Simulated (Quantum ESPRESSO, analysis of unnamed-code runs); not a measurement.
# C (Fd-3m):N_C, the line between charges +1/0 (Quantum ESPRESSO), part 2 of 2

How strongly does a change of charge (+1/0) at N_C couple to the lattice of C (Fd-3m)? Model: a cell of 64 host atoms with 1 C taken out and 1 N put in.

Quantum ESPRESSO 7.5; Quantum ESPRESSO plane-wave DFT, LDA-PW92, JTH 2.0 LDA potentials; two charge states of a defect supercell and the line between their minima.

So far: The starting structure; Relaxation at charge +1; Relaxation at charge 0.

**3. Relaxation at charge 0 (continued)**

Level of this step: Quantum ESPRESSO plane-wave DFT, LDA-PW92, JTH 2.0 LDA potentials; relaxation of all atoms of a defect supercell at fixed charge in a uniform background (Quantum ESPRESSO).

The steps of the relaxation:

| step | energy less that of the first step (eV) |
| --- | --- |
| 0 | 0.0000 |
| 1 | -1.0276 |
| 2 | -1.1756 |
| 3 | -1.1908 |
| 4 | -1.1964 |
| 5 | -1.1979 |
| 6 | -1.1983 |
| 7 | -1.1984 |

The atoms that moved most (Å):

| atom | dx | dy | dz | length |
| --- | --- | --- | --- | --- |
| C38 | 0.040 | -0.022 | -0.055 | 0.071 |
| C16 | -0.024 | -0.024 | 0.048 | 0.059 |
| C20 | 0.030 | 0.047 | 0.008 | 0.056 |
| C61 | 0.027 | 0.032 | 0.014 | 0.044 |
| C23 | -0.026 | 0.026 | -0.024 | 0.044 |
| C5 | -0.028 | -0.024 | 0.016 | 0.040 |
| C46 | 0.014 | -0.008 | -0.037 | 0.040 |
| C15 | -0.032 | 0.019 | -0.014 | 0.040 |

Levels next to the filling edge at the end (bands from 1, the run's own zero):

| spin | band | energy (eV) | filled by count |
| --- | --- | --- | --- |
| up | 125 | 10.832 | yes |
| up | 126 | 13.606 | yes |
| up | 127 | 13.607 | yes |
| up | 128 | 13.610 | yes |
| up | 129 | 17.044 | yes |
| up | 130 | 17.888 | no |
| up | 131 | 17.935 | no |
| up | 132 | 17.951 | no |
| up | 133 | 18.189 | no |
| up | 134 | 18.189 | no |
| down | 124 | 10.845 | yes |
| down | 125 | 10.847 | yes |
| down | 126 | 13.626 | yes |
| down | 127 | 13.627 | yes |
| down | 128 | 13.629 | yes |
| down | 129 | 17.182 | no |
| down | 130 | 17.946 | no |
| down | 131 | 17.988 | no |
| down | 132 | 18.002 | no |
| down | 133 | 18.209 | no |

First to last step the energy falls by 1.198 eV; the largest move, 0.07 Å, is that of C38.

**4. Single points along the line**

The straight line between the two minima reduces the change of structure to one coordinate; points past both ends test how harmonic the wells are.

R(λ) = R₀ + λ (R₁ − R₀), centre of mass held: λ = 0 is the minimum of charge 0, λ = 1 that of charge +1. One of the runs, charge +1 at λ = 0:

pw.in reads:

```
&CONTROL
  calculation = 'scf'
  prefix = 'pwscf'
  outdir = './tmp'
  pseudo_dir = './pseudo'
  tprnfor = .true.
  disk_io = 'low'
/
&SYSTEM
  ibrav = 0
  nat = 64
  ntyp = 2
  ecutwfc = 40
  ecutrho = 240
  nbnd = 136
  occupations = 'smearing'
  smearing = 'fd'
  degauss = 0.00073499
  tot_charge = 1
  nosym = .true.
/
&ELECTRONS
  conv_thr = 6d-08
  electron_maxstep = 100
  mixing_beta = 0.5
  startingpot = 'file'
  startingwfc = 'file'
/
ATOMIC_SPECIES
C     12.0110 C.LDA_PW-JTH.UPF
N     14.0070 N.LDA_PW-JTH.UPF
CELL_PARAMETERS angstrom
   7.0600056622    0.0000000000    0.0000000000
   0.0000000000    7.0600056622    0.0000000000
   0.0000000000    0.0000000000    7.0600056622
ATOMIC_POSITIONS crystal
C      0.0000353714   -0.0002679753   -0.0001067094
C      0.0000960755    0.2497729266    0.2499111459
[... 13 atom lines left out ...]
C      0.3714008369    0.3715483532    0.6287085654
[... 6 atom lines left out ...]
C      0.3713784463    0.6285726599    0.3716833004
[... 14 atom lines left out ...]
C      0.6294742896    0.3704834755    0.3706695971
[... 18 atom lines left out ...]
N      0.4997235744    0.5003028563    0.5004919979
[... 2 atom lines left out ...]
C      0.7493068734    0.7490944365    0.4994240475
C      0.6280030598    0.6281361058    0.6283188659
[... 2 atom lines left out ...]
C      0.8749774768    0.8747223189    0.6251201162
K_POINTS gamma
```

Run with:

```bash
OMP_NUM_THREADS=1 mpirun -n 4 pw.x -in pw.in > pw.out
```

The program printed:

```text
[shortened: banners, details of potentials and solvers, and blank lines are left out]
[banner, memory and clock lines left out]
     file C.LDA_PW-JTH.UPF: wavefunction(s)  0S 2P 0P renormalized
     file N.LDA_PW-JTH.UPF: wavefunction(s)  0S 0P renormalized
     gamma-point specific algorithms are used
     bravais-lattice index     =            0
     lattice parameter (alat)  =      13.3415  a.u.
     unit-cell volume          =    2374.7164 (a.u.)^3
     number of atoms/cell      =           64
     number of atomic types    =            2
     number of electrons       =       256.00
     number of Kohn-Sham states=          136
     kinetic-energy cutoff     =      40.0000  Ry
     charge density cutoff     =     240.0000  Ry
     scf convergence threshold =      6.0E-08
     mixing beta               =       0.5000
     number of iterations used =            8  plain     mixing
     Exchange-correlation= SLA PW NOGX NOGC
                           (   1   4   0   0   0   0   0)
[...]
./tmp/pwscf.save/charge-density
     Checking if some PAW data can be deallocated...
     Self-consistent Calculation
     iteration #  1     ecut=    40.00 Ry     beta= 0.50
     total energy              =   -1150.70273905 Ry
     estimated scf accuracy    <       0.30272058 Ry
     iteration #  2     ecut=    40.00 Ry     beta= 0.50
[...]
total energy              =   -1150.79704997 Ry
     estimated scf accuracy    <       0.00000046 Ry
     iteration #  8     ecut=    40.00 Ry     beta= 0.50
[...]
k = 0.0000 0.0000 0.0000 (  5066 PWs)   bands (ev):
    -8.4656  -6.9069  -5.7871  -5.7791  -5.7765  -5.6304  -5.6300  -4.4480
[...]
the Fermi energy is    15.1630 ev
!    total energy              =   -1150.79705001 Ry
[...]
estimated scf accuracy    <       0.00000004 Ry
[...]
convergence has been achieved in   8 iterations
     Forces acting on atoms (cartesian axes, Ry/au):
     atom    1 type  1   force =     0.00002892    0.00002687   -0.00004000
[...]
Total force =     0.136412     Total SCF correction =     0.000363
```

Energies over each state's relaxed minimum (eV):

| λ | Q (amu½ Å) | charge +1 | charge 0 |
| --- | --- | --- | --- |
| -0.4 | -0.116 | 0.2694 | 0.0199 |
| 0 | 0.000 | 0.1392 | 0.0000 |
| 0.5 | 0.145 | 0.0354 | 0.0310 |
| 1 | 0.291 | 0.0000 | 0.1263 |
| 1.4 | 0.407 | 0.0233 | 0.2506 |

**5. Configuration-coordinate diagram**

Each curve is fitted by a parabola E = ½ Ω² Q² through its minimum; S = relaxation energy / ħΩ.

ΔQ = 0.291 amu½ Å, ΔR = 0.084 Å, modal mass 12.0 amu.

| state | ħΩ (meV) | relaxation energy (eV) | S | largest miss (meV) |
| --- | --- | --- | --- | --- |
| charge +1 | 116.8 | 0.139 | 1.19 | 1.3 |
| charge 0 | 112.3 | 0.126 | 1.12 | 1.2 |

**6. Summary of results**

| Property | Result |
| --- | --- |
| ΔQ | 0.29 amu½ Å |
| relaxation energy of charge plus 1 | 0.14 eV |
| relaxation energy of charge 0 | 0.13 eV |
| Huang–Rhys factor of charge 0 | 1.1 |

What this shows: The change of charge moves the atoms by ΔQ = 0.29 amu½ Å, and the cell's lattice takes up 0.14 eV (charge +1) and 0.13 eV (charge 0). From the minimum of charge 0 to that of charge +1 the largest moves are 0.03 to 0.05 Å, by 4 C atoms, 1.6 Å from the defect's centre. These are differences at fixed charge from uncorrected cell energies; ions beyond the cell can't answer, so in an ionic host they are too small. No level is placed here, since that needs the host's edges and a correction. Limits: one start from small random displacements, which can miss a deeper distorted minimum; one cell of 64 atoms at the zone centre, images 7.1 Å apart; that one point can miss the host's band edges, so a level near an edge may be bound by the sampling alone; LDA-PW92 makes the gap too small and tends to spread out bound carriers.

[Logs are printed without paths, hosts, clocks, repeated set-up lines and the standing remarks that a program may print on its own settings, such as how far it seeks lower states.]

[Hosts, paths, dates, database ids (printed as entryN), source tags and the programs' standing remarks are cut or masked in the printed files.]
